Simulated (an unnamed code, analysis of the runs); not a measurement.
# From contact to tunnelling in a linear As chain, part 3 of 4

Aim: how does the conductance of a linear As chain fall as one bond is opened?

unnamed code; DFT PBEsol, plane waves, PAW; relaxation of a chain's period (the session's first sound run).

So far, conductance of the junction (G₀): step 4 (the open system, stretch of the bond -0.2 Å) 2.91; step 5 (stretch of the bond 0.3 Å) 2.76; step 7 (stretch of the bond 0.7 Å) 1.86.

**8. Transmission between the leads, stretch of the bond 1.2 Å**

Level of this step: DFT PBEsol, plane waves, PAW; transmission of a junction in a chain (unnamed code).

The bond is now opened by 1.2 Å, the other bonds kept.

The cell differs from the one that the last finished run ended in (c 32.882 → 33.382 Å).

Input file input.yaml:

```yaml
crystal:
  lattice:
    - [7.5, 0.0, 0.0]
    - [0.0, 7.5, 0.0]
    - [0.0, 0.0, 33.3820397736]
  atoms:
    - { symbol: As, position: [0.5, 0.5, 0.0] }
    - { symbol: As, position: [0.5, 0.5, 0.068860895] }
    - { symbol: As, position: [0.5, 0.5, 0.137721789] }
    - { symbol: As, position: [0.5, 0.5, 0.206582684] }
    - { symbol: As, position: [0.5, 0.5, 0.275443579] }
    - { symbol: As, position: [0.5, 0.5, 0.344304474] }
    - { symbol: As, position: [0.5, 0.5, 0.413165368] }
    - { symbol: As, position: [0.5, 0.5, 0.517973737] }
    - { symbol: As, position: [0.5, 0.5, 0.586834632] }
    - { symbol: As, position: [0.5, 0.5, 0.655695526] }
    - { symbol: As, position: [0.5, 0.5, 0.724556421] }
    - { symbol: As, position: [0.5, 0.5, 0.793417316] }
    - { symbol: As, position: [0.5, 0.5, 0.862278211] }
    - { symbol: As, position: [0.5, 0.5, 0.931139105] }
kpoints:
  mp_grid: { grid: [1, 1, 4] }
scf:
  occupations: { method: fermi_dirac, width: 0.05 }
hamiltonian:
  xc: pbesol
output:
  transmission:
    e_range: [-2, 2]
    de: 0.035
    kmesh: [1, 1]
    reduced_basis: true
    leads: [[13, 0]]
  dos: { projected: true, e_range: [-4, 3] }
  write_potential: true
  write_density: true
  volumetric_format: npy
```

On the command line:

```console
$ dft run input.yaml --threads 4 --pin off --max-ram 8192MiB --backend cpu --events-out ev --progress --plain --runs-dir out
```

Numbers of over 12 decimals in the logs are rounded to 6 here.

What it wrote:

```text
[...]
Crystal: 14 atoms, lattice volume = 1877.740 Å³
Basis set: ecut = 420 eV, 36735 PW (Γ)
Bands: 126, of which v1, the nominal top of the filled ones, is band 105 counted from 1 (104 counted from 0)
Symmetry: 16 space group operations
[...]
k-points: 3 of 4
[...]
points     : 1, standing for a mesh of 1 x 1
[...]
filled         : 20.1 meV under the level at which it is neutral
    channels       : 3.000000e0 a spin
[...]
junction   : crystal 0 to crystal 0, -0.45 to 30.63 Å
    transmission   : 7.513984e-1 a spin
[...]
conductance    : 1.0316e14 S/m² at 300 K (1.0315e14 on every other energy)
[...]
resistance     : 7.2734e-3 Ω µm² beyond half of each lead's own
[key lines of the parts left out:]
SCF converged after 8 iterations
Free energy (F): -67363.517564 eV
Fermi energy:    -2.780296 eV
```

Elapsed: 34 s, on 4 threads of Arm Neoverse V2, shared host; peak memory 3.4 GiB; 2.1 min of CPU time.

Transmission, one spin against energy, zero at the Fermi level:

| energy (eV) | transmission, one spin |
| --- | --- |
| -2.00 | 0.267 |
| -1.90 | 0.281 |
| -1.79 | 0.295 |
| -1.69 | 0.311 |
| -1.58 | 0.329 |
| -1.48 | 0.348 |
| -1.37 | 0.366 |
| -1.23 | 0.380 |
| -1.12 | 0.384 |
| -1.02 | 0.388 |
| -0.92 | 0.395 |
| -0.81 | 0.408 |
| -0.70 | 0.428 |
| -0.60 | 0.460 |
| -0.49 | 0.505 |
| -0.39 | 0.564 |
| -0.28 | 0.632 |
| -0.18 | 0.696 |
| -0.07 | 0.739 |
| -0.01 | 0.751 |
| 0.03 | 0.752 |
| 0.07 | 0.751 |
| 0.17 | 0.733 |
| 0.28 | 0.706 |
| 0.38 | 0.682 |
| 0.48 | 0.665 |
| 0.59 | 0.656 |
| 0.69 | 0.655 |
| 0.80 | 0.660 |
| 0.91 | 0.671 |
| 1.01 | 0.684 |
| 1.11 | 0.697 |
| 1.22 | 0.706 |
| 1.36 | 0.712 |
| 1.40 | 0.712 |
| 1.47 | 0.710 |
| 1.57 | 0.705 |
| 1.68 | 0.699 |
| 1.78 | 0.692 |
| 1.89 | 0.686 |
| 1.99 | 0.682 |

The conductance is 0.749 G₀, with 3 channels a spin open in the lead. The conductance is 0.40 times that of the last run that gave one. The lead's Hamiltonian steps by 68.0 meV, which the program calls too much for a lead.

**9. Transmission, stretch of the bond 1.8 Å**

The bond is now opened by 1.8 Å, the other bonds kept.

The cell differs from the one that the last finished run ended in (c 33.382 → 33.982 Å).

Input file input.yaml:

```yaml
crystal:
  lattice:
    - [7.5, 0.0, 0.0]
    - [0.0, 7.5, 0.0]
    - [0.0, 0.0, 33.9820397736]
  atoms:
    - { symbol: As, position: [0.5, 0.5, 0.0] }
    - { symbol: As, position: [0.5, 0.5, 0.06764506] }
    - { symbol: As, position: [0.5, 0.5, 0.13529012] }
    - { symbol: As, position: [0.5, 0.5, 0.202935181] }
    - { symbol: As, position: [0.5, 0.5, 0.270580241] }
    - { symbol: As, position: [0.5, 0.5, 0.338225301] }
    - { symbol: As, position: [0.5, 0.5, 0.405870361] }
    - { symbol: As, position: [0.5, 0.5, 0.526484579] }
    - { symbol: As, position: [0.5, 0.5, 0.594129639] }
    - { symbol: As, position: [0.5, 0.5, 0.661774699] }
    - { symbol: As, position: [0.5, 0.5, 0.729419759] }
    - { symbol: As, position: [0.5, 0.5, 0.797064819] }
    - { symbol: As, position: [0.5, 0.5, 0.86470988] }
    - { symbol: As, position: [0.5, 0.5, 0.93235494] }
kpoints:
  mp_grid: { grid: [1, 1, 4] }
scf:
  occupations: { method: fermi_dirac, width: 0.05 }
hamiltonian:
  xc: pbesol
output:
  transmission:
    e_range: [-2, 2]
    de: 0.035
    kmesh: [1, 1]
    reduced_basis: true
    leads: [[13, 0]]
  dos: { projected: true, e_range: [-4, 3] }
  write_potential: true
  write_density: true
  volumetric_format: npy
  elf: true
```

What it wrote:

```text
[...]
Crystal: 14 atoms, lattice volume = 1911.490 Å³
Basis set: ecut = 420 eV, 37425 PW (Γ)
Bands: 126, of which v1, the nominal top of the filled ones, is band 105 counted from 1 (104 counted from 0)
Symmetry: 16 space group operations
[...]
k-points: 3 of 4
[...]
points     : 1, standing for a mesh of 1 x 1
[...]
filled         : 18.9 meV under the level at which it is neutral
    channels       : 3.000000e0 a spin
[...]
junction   : crystal 0 to crystal 0, -0.45 to 31.23 Å
    transmission   : 1.908895e-1 a spin
[...]
conductance    : 2.6237e13 S/m² at 300 K (2.6235e13 on every other energy)
[...]
resistance     : 3.5694e-2 Ω µm² beyond half of each lead's own
[key lines of the parts left out:]
SCF converged after 8 iterations
Free energy (F): -67363.418887 eV
Fermi energy:    -2.809153 eV
```

The job ended after 35 s (4 threads; peak memory 3.5 GiB; 2.2 min of CPU time).

The conductance is 0.190 G₀, with 3 channels a spin open in the lead. The conductance is 0.25 times that of the last run that gave one. The lead's Hamiltonian steps by 72.1 meV, which the program calls too much for a lead.

**10. Conductance and thermopower from T(E)**

This step: Landauer integrals over the computed T(E), interpolated linearly between its energies (analysis of the runs above).

This step gave:

```
conductance at 300 K, interpolated from T(E) : 0.1904 G₀
thermopower at 300 K                         : -1.871 μV/K
Lorenz number over L0                        : 0.9889
```

T(E) held rigid; rough near sharp steps of T(E). Conductance at 300 K against shift of the leads' level:

| shift of the leads' level (eV) | conductance at 300 K (G₀) |
| --- | --- |
| -1.6 | 0.0725 |
| -1.4 | 0.0812 |
| -1.2 | 0.0879 |
| -1.0 | 0.0932 |
| -0.8 | 0.101 |
| -0.6 | 0.115 |
| -0.4 | 0.138 |
| -0.2 | 0.169 |
| 0.0 | 0.190 |
| 0.2 | 0.191 |
| 0.4 | 0.187 |
| 0.6 | 0.187 |
| 0.8 | 0.194 |
| 1.0 | 0.206 |
| 1.2 | 0.218 |
| 1.4 | 0.227 |
| 1.6 | 0.233 |

T(E) held rigid; rough near sharp steps of T(E). Thermopower at 300 K against shift of the leads' level:

shift of the leads' level (eV), thermopower at 300 K (μV/K) and a bar from the least value:
```
    -1.65      -4.08 ############
    -1.55      -4.24 ############
    -1.45      -4.00 #############
    -1.40      -3.70 ##############
    -1.30      -2.90 #################
    -1.20      -2.25 ###################
    -1.10      -2.06 ####################
    -1.05      -2.15 ###################
    -0.95      -2.60 ##################
    -0.85      -3.29 ###############
    -0.75      -4.15 ############
    -0.65      -5.17 #########
    -0.60      -5.72 #######
    -0.50      -6.83 ###
    -0.40      -7.65 
    -0.30      -7.66 
    -0.20      -6.49 ####
    -0.15      -5.49 ########
    -0.05      -3.06 ################
     0.05      -0.83 ########################
     0.15       0.56 #############################
     0.20       0.88 ##############################
     0.30       0.94 ##############################
     0.40       0.50 ############################
     0.50      -0.14 ##########################
     0.60      -0.80 ########################
     0.65      -1.10 #######################
     0.75      -1.63 #####################
     0.85      -2.00 ####################
     0.95      -2.19 ###################
     1.05      -2.18 ###################
     1.10      -2.10 ###################
     1.20      -1.84 ####################
     1.30      -1.50 #####################
     1.40      -1.17 #######################
     1.45      -1.04 #######################
     1.55      -0.88 ########################
     1.65      -0.86 ########################
```

The two levels move by half the bias each and T(E) is held rigid. The current from the zero-bias T(E) by bias:

| bias (V) | current from the zero-bias T(E) (μA) |
| --- | --- |
| 0.000 | 0 |
| 0.100 | 1.47 |
| 0.200 | 2.94 |
| 0.300 | 4.38 |
| 0.400 | 5.79 |
| 0.500 | 7.17 |
| 0.600 | 8.51 |
| 0.700 | 9.82 |
| 0.800 | 11.1 |
| 0.900 | 12.3 |
| 1.000 | 13.6 |
| 1.100 | 14.7 |
| 1.200 | 15.9 |
| 1.300 | 17.1 |
| 1.400 | 18.2 |
| 1.500 | 19.4 |
| 1.600 | 20.5 |
| 1.700 | 21.7 |
| 1.800 | 22.8 |
| 1.900 | 24.0 |
| 2.000 | 25.1 |

The thermopower is -1.87 μV/K. The Lorenz ratio is 0.99, where the Wiedemann-Franz law gives 1. Moving the level by up to 0.1 eV either way gives -4.3 to -0.013 μV/K.

**11. Transmission, stretch of the bond 2.5 Å**

This step: DFT PBEsol, plane waves, PAW; transmission of a junction in a chain (unnamed code).

The bond is now opened by 2.5 Å, the other bonds kept.

The cell differs from the one that the last finished run ended in (c 33.982 → 34.682 Å).

Input file input.yaml:

```yaml
crystal:
  lattice:
    - [7.5, 0.0, 0.0]
    - [0.0, 7.5, 0.0]
    - [0.0, 0.0, 34.6820397736]
  atoms:
    - { symbol: As, position: [0.5, 0.5, 0.0] }
    - { symbol: As, position: [0.5, 0.5, 0.066279756] }
    - { symbol: As, position: [0.5, 0.5, 0.132559512] }
    - { symbol: As, position: [0.5, 0.5, 0.198839267] }
    - { symbol: As, position: [0.5, 0.5, 0.265119023] }
    - { symbol: As, position: [0.5, 0.5, 0.331398779] }
    - { symbol: As, position: [0.5, 0.5, 0.397678535] }
    - { symbol: As, position: [0.5, 0.5, 0.536041709] }
    - { symbol: As, position: [0.5, 0.5, 0.602321465] }
    - { symbol: As, position: [0.5, 0.5, 0.668601221] }
    - { symbol: As, position: [0.5, 0.5, 0.734880977] }
    - { symbol: As, position: [0.5, 0.5, 0.801160733] }
    - { symbol: As, position: [0.5, 0.5, 0.867440488] }
    - { symbol: As, position: [0.5, 0.5, 0.933720244] }
kpoints:
  mp_grid: { grid: [1, 1, 4] }
scf:
  occupations: { method: fermi_dirac, width: 0.05 }
hamiltonian:
  xc: pbesol
output:
  transmission:
    e_range: [-2, 2]
    de: 0.035
    kmesh: [1, 1]
    reduced_basis: true
    leads: [[13, 0]]
  dos: { projected: true, e_range: [-4, 3] }
  write_potential: true
  write_density: true
  volumetric_format: npy
```

What it wrote:

```text
[...]
Crystal: 14 atoms, lattice volume = 1950.865 Å³
Basis set: ecut = 420 eV, 38243 PW (Γ)
Bands: 126, of which v1, the nominal top of the filled ones, is band 105 counted from 1 (104 counted from 0)
Symmetry: 16 space group operations
[...]
k-points: 3 of 4
[...]
points     : 1, standing for a mesh of 1 x 1
[...]
filled         : 19.0 meV under the level at which it is neutral
    channels       : 3.000000e0 a spin
[...]
junction   : crystal 0 to crystal 0, -0.45 to 31.93 Å
    transmission   : 3.417493e-2 a spin
[...]
conductance    : 4.7058e12 S/m² at 300 K (4.7063e12 on every other energy)
[...]
resistance     : 2.1009e-1 Ω µm² beyond half of each lead's own
[key lines of the parts left out:]
SCF converged after 8 iterations
Free energy (F): -67363.383015 eV
Fermi energy:    -2.844499 eV
```

The job ended after 35 s (4 threads; peak memory 3.5 GiB; 2.2 min of CPU time).

The transmission, one spin by energy, zero at the Fermi level:

energy (eV), transmission, one spin and a bar from the least value:
```
   -2.000     0.0085 
   -1.790     0.0097 #
   -1.615     0.0108 #
   -1.405     0.0124 ##
   -1.195     0.0139 ###
   -0.985     0.0154 ####
   -0.810     0.0170 ####
   -0.600     0.0198 ######
   -0.390     0.0243 ########
   -0.215     0.0293 ###########
   -0.005     0.0342 #############
    0.205     0.0360 ##############
    0.415     0.0372 ###############
    0.590     0.0390 ################
    0.800     0.0423 ##################
    1.010     0.0466 ####################
    1.185     0.0507 ######################
    1.395     0.0555 #########################
    1.605     0.0603 ###########################
    1.815     0.0658 ##############################
```

The conductance is 0.0342 G₀, with 3 channels a spin open in the lead. The conductance is 0.18 times that of the last run that gave one. The lead's Hamiltonian steps by 73.1 meV, which the program calls too much for a lead. The largest term of the program's error estimate is 6 %.

**12. The open system, stretch of the bond 3.3 Å**

The bond is now opened by 3.3 Å, the other bonds kept.

The cell differs from the one that the last finished run ended in (c 34.682 → 35.482 Å).

input.yaml, the sections that differ from step 11:

```yaml
crystal:
  lattice:
    - [7.5, 0.0, 0.0]
    - [0.0, 7.5, 0.0]
    - [0.0, 0.0, 35.4820397736]
  atoms:
    - { symbol: As, position: [0.5, 0.5, 0.0] }
    - { symbol: As, position: [0.5, 0.5, 0.064785371] }
    - { symbol: As, position: [0.5, 0.5, 0.129570743] }
    - { symbol: As, position: [0.5, 0.5, 0.194356114] }
    - { symbol: As, position: [0.5, 0.5, 0.259141486] }
    - { symbol: As, position: [0.5, 0.5, 0.323926857] }
    - { symbol: As, position: [0.5, 0.5, 0.388712229] }
    - { symbol: As, position: [0.5, 0.5, 0.5465024] }
    - { symbol: As, position: [0.5, 0.5, 0.611287771] }
    - { symbol: As, position: [0.5, 0.5, 0.676073143] }
    - { symbol: As, position: [0.5, 0.5, 0.740858514] }
    - { symbol: As, position: [0.5, 0.5, 0.805643886] }
    - { symbol: As, position: [0.5, 0.5, 0.870429257] }
    - { symbol: As, position: [0.5, 0.5, 0.935214629] }
# kpoints, scf, hamiltonian, output: as in step 11
```

What it wrote:

```text
[...]
Crystal: 14 atoms, lattice volume = 1995.865 Å³
Basis set: ecut = 420 eV, 39055 PW (Γ)
Bands: 126, of which v1, the nominal top of the filled ones, is band 105 counted from 1 (104 counted from 0)
Symmetry: 16 space group operations
[...]
k-points: 3 of 4
[...]
basis      : 497 plane waves across, 44 finite elements along
  points     : 1, standing for a mesh of 1 x 1
[...]
filled         : 19.3 meV under the level at which it is neutral
    channels       : 3.000000e0 a spin
[...]
junction   : crystal 0 to crystal 0, -0.45 to 32.73 Å
    transmission   : 4.737449e-3 a spin
[...]
conductance    : 6.5365e11 S/m² at 300 K (6.5385e11 on every other energy)
[...]
resistance     : 1.5275e0 Ω µm² beyond half of each lead's own
[key lines of the parts left out:]
SCF converged after 8 iterations
Free energy (F): -67363.373664 eV
Fermi energy:    -2.886564 eV
```

Wall time 35 s (4 threads); peak memory 3.6 GiB.

Transmission, one spin against energy, zero at the Fermi level:

| energy (eV) | transmission, one spin |
| --- | --- |
| -2.000 | 9.0e-4 |
| -1.790 | 0.00105 |
| -1.615 | 0.00120 |
| -1.405 | 0.00142 |
| -1.195 | 0.00165 |
| -0.985 | 0.00190 |
| -0.810 | 0.00217 |
| -0.600 | 0.00260 |
| -0.390 | 0.00324 |
| -0.215 | 0.00394 |
| -0.005 | 0.00474 |
| 0.205 | 0.00528 |
| 0.415 | 0.00580 |
| 0.590 | 0.00636 |
| 0.800 | 0.00725 |
| 1.010 | 0.00836 |
| 1.185 | 0.00946 |
| 1.395 | 0.0109 |
| 1.605 | 0.0127 |
| 1.815 | 0.0148 |

The conductance is 0.00475 G₀, with 3 channels a spin open in the lead. The conductance is 0.14 times that of the last run that gave one. The lead's Hamiltonian steps by 73.2 meV, which the program calls too much for a lead. The largest term of the program's error estimate is 10 %.

**13. Transmission, stretch of the bond 4.2 Å**

The bond is now opened by 4.2 Å, the other bonds kept.

The cell differs from the one that the last finished run ended in (c 35.482 → 36.382 Å).

input.yaml, the sections that differ from step 12:

```yaml
crystal:
  lattice:
    - [7.5, 0.0, 0.0]
    - [0.0, 7.5, 0.0]
    - [0.0, 0.0, 36.3820397736]
  atoms:
    - { symbol: As, position: [0.5, 0.5, 0.0] }
    - { symbol: As, position: [0.5, 0.5, 0.063182745] }
    - { symbol: As, position: [0.5, 0.5, 0.126365489] }
    - { symbol: As, position: [0.5, 0.5, 0.189548234] }
    - { symbol: As, position: [0.5, 0.5, 0.252730978] }
    - { symbol: As, position: [0.5, 0.5, 0.315913723] }
    - { symbol: As, position: [0.5, 0.5, 0.379096468] }
    - { symbol: As, position: [0.5, 0.5, 0.557720788] }
    - { symbol: As, position: [0.5, 0.5, 0.620903532] }
    - { symbol: As, position: [0.5, 0.5, 0.684086277] }
    - { symbol: As, position: [0.5, 0.5, 0.747269022] }
    - { symbol: As, position: [0.5, 0.5, 0.810451766] }
    - { symbol: As, position: [0.5, 0.5, 0.873634511] }
    - { symbol: As, position: [0.5, 0.5, 0.936817255] }
# kpoints, scf, hamiltonian, output: as in step 12
```

What it wrote:

```text
[...]
Crystal: 14 atoms, lattice volume = 2046.490 Å³
Basis set: ecut = 420 eV, 40065 PW (Γ)
Bands: 126, of which v1, the nominal top of the filled ones, is band 105 counted from 1 (104 counted from 0)
Symmetry: 16 space group operations
[...]
k-points: 3 of 4
[...]
basis      : 497 plane waves across, 45 finite elements along
  points     : 1, standing for a mesh of 1 x 1
[...]
filled         : 19.6 meV under the level at which it is neutral
    channels       : 3.000000e0 a spin
[...]
junction   : crystal 0 to crystal 0, -0.45 to 33.63 Å
    transmission   : 5.294955e-4 a spin
[...]
conductance    : 7.3219e10 S/m² at 300 K (7.3257e10 on every other energy)
[...]
resistance     : 1.3655e1 Ω µm² beyond half of each lead's own
[key lines of the parts left out:]
SCF converged after 8 iterations
Free energy (F): -67363.371452 eV
Fermi energy:    -2.933506 eV
```

Elapsed: 37 s, on 4 threads; peak memory 3.7 GiB; 2.3 min of CPU time.

Transmission, one spin against energy, zero at the Fermi level:

| energy (eV) | transmission, one spin |
| --- | --- |
| -2.000 | 7.2e-5 |
| -1.895 | 7.9e-5 |
| -1.790 | 8.7e-5 |
| -1.685 | 9.6e-5 |
| -1.615 | 1.0e-4 |
| -1.510 | 1.1e-4 |
| -1.405 | 1.2e-4 |
| -1.300 | 1.4e-4 |
| -1.195 | 1.5e-4 |
| -1.090 | 1.7e-4 |
| -0.985 | 1.8e-4 |
| -0.915 | 1.9e-4 |
| -0.810 | 2.2e-4 |
| -0.705 | 2.4e-4 |
| -0.600 | 2.7e-4 |
| -0.495 | 3.0e-4 |
| -0.390 | 3.4e-4 |
| -0.285 | 3.9e-4 |
| -0.215 | 4.2e-4 |
| -0.110 | 4.8e-4 |
| -0.005 | 5.3e-4 |
| 0.100 | 5.8e-4 |
| 0.205 | 6.3e-4 |
| 0.310 | 6.8e-4 |
| 0.415 | 7.3e-4 |
| 0.485 | 7.7e-4 |
| 0.590 | 8.5e-4 |
| 0.695 | 9.3e-4 |
| 0.800 | 0.00102 |
| 0.905 | 0.00112 |
| 1.010 | 0.00124 |
| 1.115 | 0.00137 |
| 1.185 | 0.00146 |
| 1.290 | 0.00162 |
| 1.395 | 0.00180 |
| 1.500 | 0.00200 |
| 1.605 | 0.00223 |
| 1.710 | 0.00250 |
| 1.815 | 0.00281 |
| 1.885 | 0.00305 |

The conductance is 5.3e-4 G₀, with 3 channels a spin open in the lead. The conductance is 0.11 times that of the last run that gave one. The lead's Hamiltonian steps by 73.3 meV, which the program calls too much for a lead. The largest term of the program's error estimate is 13 %.

[end of part 3 of 4]

[Logs are printed without paths, hosts, clocks, repeated set-up lines and the standing remarks that a program may print on its own settings, such as how far it seeks lower states.]

[Hosts, paths, dates, database ids (printed as entryN), source tags and the programs' standing remarks are cut or masked in the printed files.]
